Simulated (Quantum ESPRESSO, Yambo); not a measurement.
# Quasiparticle gap of HfS2 (1T monolayer) in Yambo, part 2 of 2

How does a plane-wave GW calculation on HfS2 (1T monolayer) run from the first input to the gap?

Quantum ESPRESSO 7.5 and Yambo 5.3.0; PBE and many-body steps on it, plane waves. Known limits of the many-body steps: not at the basis limit; no spin-orbit coupling.

So far. Step 3 (Bands along the symmetry lines): The gap is 1.333 eV, −0.019 eV from the run before at this level. Step 4 (Empty states on the mesh, 6×6×1 mesh, 257 bands): On this mesh the gap is 1.333 eV.

### Step 5. Conversion and set-up

This step: Yambo 5.3.0; conversion and set-up on PBE, plane waves, norm-conserving pseudopotentials.

The states are converted to the many-body program's format and the q mesh is built.

The run is started by

```console
(cd o/x.save; p2y > p2y.log; mv SAVE ../..); yambo > setup.log
```

What it wrote:

```text
 Yambo, version 5.3.0

 [02] CORE Variables Setup
 =========================

  [02.01] Unit cells
  ==================

  Cell kind             :  HCP
  Atoms in the cell     :  Hf  S
  number of Hf atoms    :  1
  number of S  atoms    :  2

  List of atomic masses
  Mass of Hf    :  178.4900
  Mass of S     :  32.06000

  List of atomic coordinates    : [cc]
  Hf1       :   0.00000   0.00000  15.11781  order 1
  S1       : -0.28192E-09   3.9826       17.849      order 2
  S2       :   3.44906   1.99132  12.38682  order 3

  Alat factors          :   6.89812   5.97395  30.23562 [a.u.]
  Direct lattice volume :   1245.98    [a.u.]
  Direct lattice vectors:  A[ 1 ]  A[ 2 ]  A[ 3 ]
   A[ 1 ]:   1.0000     -0.31633E-10   0.0000      [iru]
    6.8981     -0.18897E-09   0.0000      [cc]
   A[ 2 ]: -0.500000  1.000000  0.000000  [iru]
  -3.449061  5.973950  0.000000  [cc]
   A[ 3 ]:  0.000000  0.000000  1.000000  [iru]
    0.00000   0.00000  30.23562  [cc]

  Recip. lattice volume :  0.199080 [a.u.]
  Recip. lattice vectors:  B[ 1 ]  B[ 2 ]  B[ 3 ]
   B[ 1 ]:  1.000000  0.500000  0.000000  [iku]
   0.910854  0.525882 -0.000000  [cc]
   B[ 2 ]:  0.31633E-10   1.0000       0.0000      [iku]
   0.28813E-10   1.0518      -0.0000      [cc]
   B[ 3 ]:  0.000000  0.000000  1.000000  [iku]
  -0.000000 -0.000000  0.207807  [cc]

  [02.02] Symmetries
  ==================

  Inversion symmetry    : yes
  Spatial inversion     : yes
  Inversion index       :   7
  K-space Time-reversal : no
  Magnetic symmetries   : no
  Group table correct   : yes
  Symmetries units      :  [cc]

   [S  1]:   1.0000     -0.12089E-26   0.0000      0.18535E-16   1.0000       0.0000       0.0000       0.0000       1.0000
   [S  2]:   1.0000     -0.54790E-10   0.0000     -0.31633E-10  -1.0000       0.0000       0.0000       0.0000      -1.0000
   [S  3]: -0.500000  0.866025  0.000000 -0.866025 -0.500000  0.000000  0.000000  0.000000  1.000000
[...]
[S 11]:  0.500000  0.866025  0.000000  0.866025 -0.500000  0.000000  0.000000  0.000000  1.000000
   [S 12]:  0.500000 -0.866025  0.000000 -0.866025 -0.500000  0.000000  0.000000  0.000000  1.000000

  [02.03] Reciprocal space
  ========================

  nG shells         :  2915
  nG charge         :   59441
  nG WFs            :   9431
  nC WFs            :   7476
  G-vecs. in first 80 shells:  [ Number ]
     1    3    5    7    9   11   17   29   41
    53   55   67   69   81   93   95  107  113
   125  137  139  151  163  175  177  189  195
[...]
787   799   801   825   837   849   861   885
  ...
  Shell energy in first 80 shells:  [ mHa ]
[...]
4232.02      4271.94      4371.61      4411.53      4649.04      4768.55      4785.13      4825.04      4858.19
    4929.73      4977.93      4999.53      5064.30      5172.26      5253.61      5308.35      5321.66      5323.41
[...]
K/Q-points units:
  rlu = crystal or reduced units; cc = cartesian coordinates; iku = interal k-units

  K [1]          [rlu]:  0.000000  0.000000  0.000000
         WF components:   7443
  K [2]          [rlu]:  0.20642E-26  0.16667       0.0000
         WF components:   7435
  K [3]          [rlu]:  0.89722E-27  0.33333       0.0000
         WF components:   7430
  K [4]          [rlu]: -0.43012E-27 -0.50000       0.0000
         WF components:   7426
  K [5]          [rlu]:  0.166667  0.166667  0.000000
         WF components:   7430
  K [6]          [rlu]:  0.166667  0.333333  0.000000
         WF components:   7454
  K [7]          [rlu]:  0.333333  0.333333  0.000000
         WF components:   7476

  [02.05] Energies & Occupations
  ==============================

  [X] === General ===
  [X] Electronic Temperature                        :  0.000000  0.000000 [eV K]
  [X] Bosonic    Temperature                        :  0.000000  0.000000 [eV K]
  [X] Finite Temperature mode                       : no
  [X] El. density                                   :  0.12999E+24 [cm-3]
  [X] Fermi Level                                   : -1.496263 [eV]

  [X] === Gaps and Widths ===
  [X] Conduction Band Min                           :  1.332887 [eV]
  [X] Valence Band Max                              :  0.000000 [eV]
  [X] Filled Bands                                  :  12
  [X] Empty Bands                                   :   13  257
  [X] Direct Gap                                    :  2.101184 [eV]
  [X] Direct Gap localized at k                     :  1
  [X] Indirect Gap                                  :  1.332887 [eV]
  [X] Indirect Gap between kpts                     :   1   4
  [X] Last valence band width                       :  1.727569 [eV]
  [X] 1st conduction band width                     :  1.477393 [eV]

  E @ K [1]:  [eV]
  -61.99875 -30.62630 -30.52301 -30.52301 -12.75728 -11.37360  -3.97822  -2.58542
[...]
occ @ K [1]
[...]
E @ K [2]:  [eV]
[...]
occ @ K [2]
[...]
E @ K [3]:  [eV]
[...]
occ @ K [3]
[...]
E @ K [4]:  [eV]
[...]
occ @ K [4]
[...]
E @ K [5]:  [eV]
[...]
occ @ K [5]
[...]
E @ K [6]:  [eV]
[...]
occ @ K [6]
[...]
E @ K [7]:  [eV]
[...]
occ @ K [7]
[...]
2.000000  2.000000  2.000000  2.000000  0.000000  0.000000  0.000000  0.000000
   0.000000  0.000000  0.000000  0.000000  0.000000  0.000000  0.000000  0.000000

 [03] Transferred momenta grid and indexing
 ==========================================

 IBZ Q-points                                      :   7
 BZ  Q-points                                      :   36

 K/Q-points units:
 rlu = crystal or reduced units; cc = cartesian coordinates; iku = interal k-units

 Q [1]          [rlu]:  0.000000  0.000000  0.000000
 Q [2]          [rlu]:  0.35671E-17  0.16667       0.0000
 Q [3]          [rlu]:  0.71342E-17  0.33333       0.0000
 Q [4]          [rlu]: -0.10701E-16 -0.50000       0.0000
 Q [5]          [rlu]:  0.166667  0.166667  0.000000
 Q [6]          [rlu]:  0.166667  0.333333  0.000000
 Q [7]          [rlu]:  0.333333  0.333333  0.000000

  [03.01] X indexes
  =================

   [03.01.01] Sigma indexes
   ========================

 [06] Game Over & Game summary
```

### Step 6. Screening and self-energy, 6×6×1 mesh, 257 bands, screening to 163.3 eV

Now the one-shot GW correction: screening in the RPA, then the self-energy of the levels asked for.

This step: G0W0 on PBE, plane waves, norm-conserving pseudopotentials.

gw3.in

```
HF_and_locXC
gw0
dyson
ppa
em1d
rim_cut
rim_w
RandQpts= 3000000
RandGvec= 100 RL
CUTGeo= "slab z"
RandGvecW= 9 RL
EXXRLvcs= 50 Ry
VXCRLvcs= 200 Ry
Chimod= "HARTREE"
% BndsRnXp
 1 | 257 |
%
NGsBlkXp= 12 Ry
% LongDrXp
 1 | 1 | 0 |
%
% GbndRnge
 1 | 257 |
%
DysSolver= "n"
ExtendOut
PPAPntXp= 27.21138 eV
% QPkrange
 1 | 1 | 11 | 14 |
 4 | 4 | 11 | 14 |
%
```

The run is started by

```console
OMP_NUM_THREADS=1 mpirun -n 8 yambo -F gw3.in -J gw3 -C gw3 > gw3.log
```

What it wrote:

```text
 Yambo, version 5.3.0

 [02] CORE Variables Setup
 =========================

  [... cell, symmetries and grids as in the set-up ...]

  [02.05] Energies & Occupations
  ==============================

  [X] === General ===
  [X] Electronic Temperature                        :  0.000000  0.000000 [eV K]
  [X] Bosonic    Temperature                        :  0.000000  0.000000 [eV K]
  [X] Finite Temperature mode                       : no
  [X] El. density                                   :  0.12999E+24 [cm-3]
  [X] Fermi Level                                   : -1.496263 [eV]

  [X] === Gaps and Widths ===
  [X] Conduction Band Min                           :  1.332887 [eV]
  [X] Valence Band Max                              :  0.000000 [eV]
  [X] Filled Bands                                  :  12
  [X] Empty Bands                                   :   13  257
  [X] Direct Gap                                    :  2.101184 [eV]
  [X] Direct Gap localized at k                     :  1
  [X] Indirect Gap                                  :  1.332887 [eV]
  [X] Indirect Gap between kpts                     :   1   4
  [X] Last valence band width                       :  1.727569 [eV]
  [X] 1st conduction band width                     :  1.477393 [eV]

 [03] Transferred momenta grid and indexing
 ==========================================

 IBZ Q-points                                      :   7
 BZ  Q-points                                      :   36

 K/Q-points units:
 rlu = crystal or reduced units; cc = cartesian coordinates; iku = interal k-units

 Q [1]          [rlu]:  0.000000  0.000000  0.000000
 Q [2]          [rlu]:  0.35671E-17  0.16667       0.0000
 Q [3]          [rlu]:  0.71342E-17  0.33333       0.0000
 Q [4]          [rlu]: -0.10701E-16 -0.50000       0.0000
 Q [5]          [rlu]:  0.166667  0.166667  0.000000
 Q [6]          [rlu]:  0.166667  0.333333  0.000000
 Q [7]          [rlu]:  0.333333  0.333333  0.000000

 [04] Coloumb potential Random Integration (RIM)
 ===============================================

 Performing RIM of v_slab

  [04.01] RIM initialization
  ==========================

  * Diagonal components only detected *

  8 x (sBL volume)        :  0.044240 [a.u.]
  sBZ random points       :  3000000
  Points outside the sBZ  :  24000829
  RL volume               :  0.199080 [a.u.]
  Integrated volume       :  0.199073 [a.u.]

  [04.02] RIM integrals
  =====================

  Gamma point sphere radius             :  0.041160 [a.u.]
  Points outside the sphere             :  2398884
  [Int_sBZ(q=0) 1/q^2]*(Vol_sBZ)^(-1/3) =:  7.559470
                                 should be <:  7.795600

  Summary of Coulomb integrals for non-metallic bands |Q|[au] RIM/Bare

  Q [1] 0.100000E-4 0.969710 * Q [2] 0.175294 1.032712
  Q [5] 0.303618 1.033713 * Q [3] 0.350588 1.028971
  Q [6] 0.463784 1.019050 * Q [4] 0.525882 1.015266
  Q [7] 0.607236 1.011534
  Non-periodic chartesian directions : none
  Optical renormalization            :  30.23562 [au]
  Polarizability dimension           : length

 [05] Coloumb potential CutOffslab
 =================================

 Cut directionsZ
 Slab Cutoff:Z
 Symmetry test passed : yes

 [06] Dipoles
 ============

  [06.01] Setup: observables and procedures
  =========================================

  [WARNING] [x,Vnl] slows the Dipoles computation. To neglect it rename the ns.kb_pp file

 [07] Dynamic Dielectric Matrix (PPA)
 ====================================

 [SLK-Inversion]  Pools        :  2
 [SLK-Inversion]  BLACS grid   :  2  2

 [WR./gw3//ndb.pp]---------------------------------------------------------------
  Brillouin Zone Q/K grids (IBZ/BZ)                :    7   36    7   36
  RL vectors                                       :   9439 [WF]
  Coulomb cutoff potential                         : slab z
  Electronic Temperature                           :  0.000000 [K]
  Bosonic    Temperature                           :  0.000000 [K]
  PPA    diel. fun.  energies                      : Perdew, Burke & Ernzerhof(X)+Perdew, Burke & Ernzerhof(C)
  wavefunctions                                    : Perdew, Burke & Ernzerhof(X)+Perdew, Burke & Ernzerhof(C)
  Global Gauge                                     : length
  X matrix size                                    :   885
  X band range                                     :    1  257
  X e/h energy range                               : -1.000000 -1.000000 [eV]
  X Time ordering                                  : R
  X Hxc Kernel                                     : HARTREE
  X Drude frequency                                :  0.000000  0.000000
  X poles                                          :  100.0000 [o/o]
  RL vectors in the sum                            :   9439
  [r,Vnl] included                                 : yes
  Field direction                                  :  0.707107E-5  0.707107E-5   0.00000
  BZ energy Double Grid                            : no
  BZ energy DbGd points                            : 0
  BZ Q point size factor                           : -1.000000
  X Optical Averaged directions                    : none

 [08] Local Exchange-Correlation + Non-Local Fock
 ================================================

 [VXC] Plane waves :   59441
 [EXS] Plane waves :   7467

 QP @ state[ 1 ] K range:  1  1
 QP @ state[ 1 ] b range:  11  14
 QP @ state[ 2 ] K range:   4   4
 QP @ state[ 2 ] b range:  11  14

 [xc] Functional : Perdew, Burke & Ernzerhof(X)+Perdew, Burke & Ernzerhof(C)
 [xc] LIBXC used to calculate xc functional
  PP Number of Atomic Species                      :  2
  NLCC RL compoments                               :   59441
  PP Number of Atomic Species                      :  2
  NLCC RL compoments                               :   59441

 [xc] E_xc :  -10.51401 [Ha]
      E_xc :  -21.02801 [Ry]

  Local XC kind (lXC) : Perdew, Burke & Ernzerhof(X)+Perdew, Burke & Ernzerhof(C)
  Non-Local XC kind (nlXC) : Hartree-Fock

  Corrections @ K [1] :  [eV]
 <11|nlXC|11> = -16.01722 -0.73214E-17 <11|lXC|11> = -13.59105  0.000000
 <12|nlXC|12> = -16.01722 -0.73292E-17 <12|lXC|12> = -13.59105  0.000000
 <13|nlXC|13> = -7.920580  0.79912E-18 <13|lXC|13> = -13.30905  0.000000
 <14|nlXC|14> = -7.920568  0.69955E-18 <14|lXC|14> = -13.30905  0.000000

  Corrections @ K [4] :  [eV]
 <11|nlXC|11> = -15.81044 -0.70684E-17 <11|lXC|11> = -12.60746  0.94408E-16
 <12|nlXC|12> = -16.18597 -0.10485E-16 <12|lXC|12> = -13.17999  0.000000
 <13|nlXC|13> = -7.897367 -0.25532E-17 <13|lXC|13> = -12.36547  0.23602E-16
 <14|nlXC|14> = -7.929103 -0.15080E-17 <14|lXC|14> = -14.59207  0.18882E-15

 [09] Dyson equation: Newton solver
 ==================================

  [09.01] RIM-W interpolation
  ===========================

  [WARNING] RIM-W works only for 2D semiconductors with slab cutoff
  Found compatible q grid: 2D
  q_min[ 1 ]:  0.16667      0.26701E-11   0.0000     [rlu]
   0.166667  0.083333  0.000000 [iku]
  q_min[ 2 ]:  0.35671E-17  0.16667       0.0000     [rlu]
   0.52721E-11  0.16667       0.0000     [iku]
  G-vectors :   9
  G-vectors loaded:   63
  Number of interpolated frequencies:  2

  Evaluating coefficients q = 0
  Evaluating coefficients q = 0

  [09.02] RIM-W integrals
  =======================

  8 x (sBL volume)        :  0.044240 [a.u.]
  sBZ random points       :  3000000
  Points outside the sBZ  :  24000829
  RL volume               :  0.199080 [a.u.]
  Integrated volume       :  0.199073 [a.u.]

  [09.03] RIM integrals
  =====================

  Comparison between head Wc = W - v averages: < Wc > [au] RIM-W/RIM

   < -Wc [Q = 1] > 0.316751E-1 0.367902E-4 * < -Wc [Q = 2] > 0.004668 0.004483
   < -Wc [Q = 3] > 0.841282E-3 0.824499E-3 * < -Wc [Q = 4] > 0.289067E-3 0.286095E-3
   < -Wc [Q = 5] > 0.001224 0.001194 * < -Wc [Q = 6] > 0.405653E-3 0.400966E-3
   < -Wc [Q = 7] > 0.196139E-3 0.194794E-3

  Comparison between head Wc = W - v averages: < Wc > [au] RIM-W/RIM

   < -Wc [G = 1,G`=0] > 0.316751E-1 0.367902E-4 * < -Wc [G = 2,G`=0] >-0.002128 0.000000
   < -Wc [G = 3,G`=0] >-0.002128 0.000000 * < -Wc [G = 4,G`=0] > 0.506230E-4  0.00000
   < -Wc [G = 5,G`=0] > 0.506427E-4  0.00000 * < -Wc [G = 6,G`=0] > 0.114803E-3  0.00000
   < -Wc [G = 7,G`=0] > 0.114768E-3  0.00000 * < -Wc [G = 8,G`=0] >-0.331525E-4  0.00000
   < -Wc [G = 9,G`=0] >-0.331463E-4  0.00000

 [10] G0W0 (W PPA)
 =================

 [  GW  ] Bands range     :    1  257
 [GW/PPA] G damping       :  0.100000 [eV]

 QP @ state[ 1 ] K range:  1  1
 QP @ state[ 1 ] b range:  11  14
 QP @ state[ 2 ] K range:   4   4
 QP @ state[ 2 ] b range:  11  14

  Sc/G bands                                       :    1  257
  Sc/G damping                                     :  0.100000 ev
  Sc bands terminator                              : no
  Sx RL components                                 :   7467

  QP @ state[ 1 ] K range                          :  1  1
  QP @ state[ 1 ] b range                          :  11  14
  QP @ state[ 2 ] K range                          :   4   4
  QP @ state[ 2 ] b range                          :  11  14
  GF energies kind                                 : Perdew, Burke & Ernzerhof(X)+Perdew, Burke & Ernzerhof(C)
  GF WF`s kind                                     : Perdew, Burke & Ernzerhof(X)+Perdew, Burke & Ernzerhof(C)
  Xs energies kind                                 : Perdew, Burke & Ernzerhof(X)+Perdew, Burke & Ernzerhof(C)
  Xs WF`s kind                                     : Perdew, Burke & Ernzerhof(X)+Perdew, Burke & Ernzerhof(C)

 [14] Game Over & Game summary
```

Numbers from this step:

| Quantity | Value |
| --- | --- |
| G0W0 gap on the points computed | 2.973 eV |
| starting gap on the mesh | 1.333 eV |
| k of the valence top | 0, 0, 0 |
| k of the conduction bottom | 0, -0.5, 0 |
| least direct G0W0 gap on the computed points | 3.956 eV |
| Z at the valence top | 0.7551 |
| Z at the conduction bottom | 0.7706 |

The gap on the mesh goes from 1.33 eV to 2.97 eV, a correction of +1.64 eV.

Limits: finite bands, cutoff and mesh; no spin-orbit coupling. v1 is the top filled band, c1 the lowest empty one. Levels before and after the correction, in eV, zero at the valence-band top of each column:

```
           conduction bottom  valence top
Kohn-Sham               1.33         0.00
     G0W0               2.97         0.00
```

```
                   level  energy (eV)
Kohn-Sham        Γ v2-v1        0.000
Kohn-Sham        Γ c1-c2        2.101
Kohn-Sham  (0 -0.5 0) v2       -1.238
Kohn-Sham  (0 -0.5 0) v1       -1.045
Kohn-Sham  (0 -0.5 0) c1        1.333
Kohn-Sham  (0 -0.5 0) c2        4.116
     G0W0        Γ v2-v1        0.000
     G0W0        Γ c1-c2        3.956
     G0W0  (0 -0.5 0) v2       -1.378
     G0W0  (0 -0.5 0) v1       -1.136
     G0W0  (0 -0.5 0) c1        2.973
     G0W0  (0 -0.5 0) c2        6.206
```

### Step 7. Where the time went

Times are wall times on the hardware named with each run, good to a factor of about two.

```
                          step    time  memory (GiB)
                  ground state   8.7 s          0.72
bands along the symmetry lines   5.4 s          0.65
      empty states on the mesh    20 s           1.2
```

### Step 8. Outcome

```json
{
 "PBE gap": "1.33 eV, indirect",
 "G0W0 gap on the mesh": "2.97 eV",
 "GW settings": "6×6×1 mesh, 257 bands, screening to 163.3 eV, Godby-Needs plasmon pole",
 "known limits": "not at the basis limit; no spin-orbit coupling"
}
```

G0W0 moves the gap on the mesh from 1.33 eV to 2.97 eV (+1.64 eV), with Z of 0.76 and 0.77 at the edges. Only 2 of the mesh's irreducible points were corrected, so a valley elsewhere could overtake. The dearest step here is «screening and self-energy». Bands and cutoff are finite, so the gap is not at the basis limit. The miss can reach some tenths of an eV and take either sign; the mesh is an error of its own. In the G0W0 run levels were corrected at 2 k points alone, so a gap called «on the mesh» is the least over those, and an edge elsewhere would be missed. The many-body steps are scalar-relativistic: spin-orbit coupling is not in them.

[Paths, hosts, dates, memory and timing lines, banners, echoed tables and standing remarks are left out of the program output.]

[Logs are printed without paths, hosts, clocks, repeated set-up lines and the standing remarks that a program may print on its own settings, such as how far it seeks lower states.]

[Runs of the session that timed out or met a known fault of the program may be left out.]

[Hosts, paths, dates, database ids (printed as entryN), source tags and the programs' standing remarks are cut or masked in the printed files.]
